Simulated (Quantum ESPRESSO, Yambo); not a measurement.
Planning a run of Yambo 5.3.0 on ZrSeS (1T monolayer (Janus)). The input:

```
optics
bss
bse
em1s
dipoles
rim_cut
rim_w
RandQpts= 3000000
RandGvec= 100 RL
CUTGeo= "slab z"
RandGvecW= 9 RL
Chimod= "HARTREE"
BSKmod= "SEX"
BSEmod= "resonant"
BSSmod= "d"
BSENGexx= 30 Ry
BSENGBlk= 5.5 Ry
% BSEQptR
 1 | 1 |
%
% BSEBands
 19 | 24 |
%
% BEnRange
 0 | 6 | eV
%
% BDmRange
 0.1 | 0.1 | eV
%
BEnSteps= 121
% BLongDir
 1 | 0 | 0 |
%
% BndsRnXs
 1 | 43 |
%
NGsBlkXs= 5.5 Ry
% LongDrXs
 1 | 1 | 0 |
%
% KfnQP_E
 1.33 | 1.0 | 1.0 |
%
WRbsWF
```

```sh
OMP_NUM_THREADS=1 mpirun -n 4 yambo -F bse2.in -J bse2 -C bse2 > bse2.log
```

The stored states that it reads are on a 6×6×1 mesh. The cell holds 3 atoms: 1 Zr, 1 S and 1 Se. Its edges and angles: a = 3.748 Å, b = 3.748 Å, c = 16.000 Å, α = 90.0°, β = 90.0°, γ = 120.0°. Vacuum lies along c.

Question: How long will it take on 4 MPI ranks of Arm Neoverse V1, shared host, and how much memory?

It took 67 s; on shared hardware allow 34 s to 2.2 min. Peak host memory was 2.1 GiB.

The matrix is small, so building the kernel's matrix elements and any screening outweighs its diagonalisation.

[Paths, hosts, dates, memory and timing lines, banners, echoed tables and standing remarks are left out of the program output.]

[Logs are printed without paths, hosts, clocks, repeated set-up lines and the standing remarks that a program may print on its own settings, such as how far it seeks lower states.]

[Runs of the session that timed out or met a known fault of the program may be left out.]

[Hosts, paths, dates, database ids (printed as entryN), source tags and the programs' standing remarks are cut or masked in the printed files.]

[This study's Quantum ESPRESSO runs used version 7.5.]
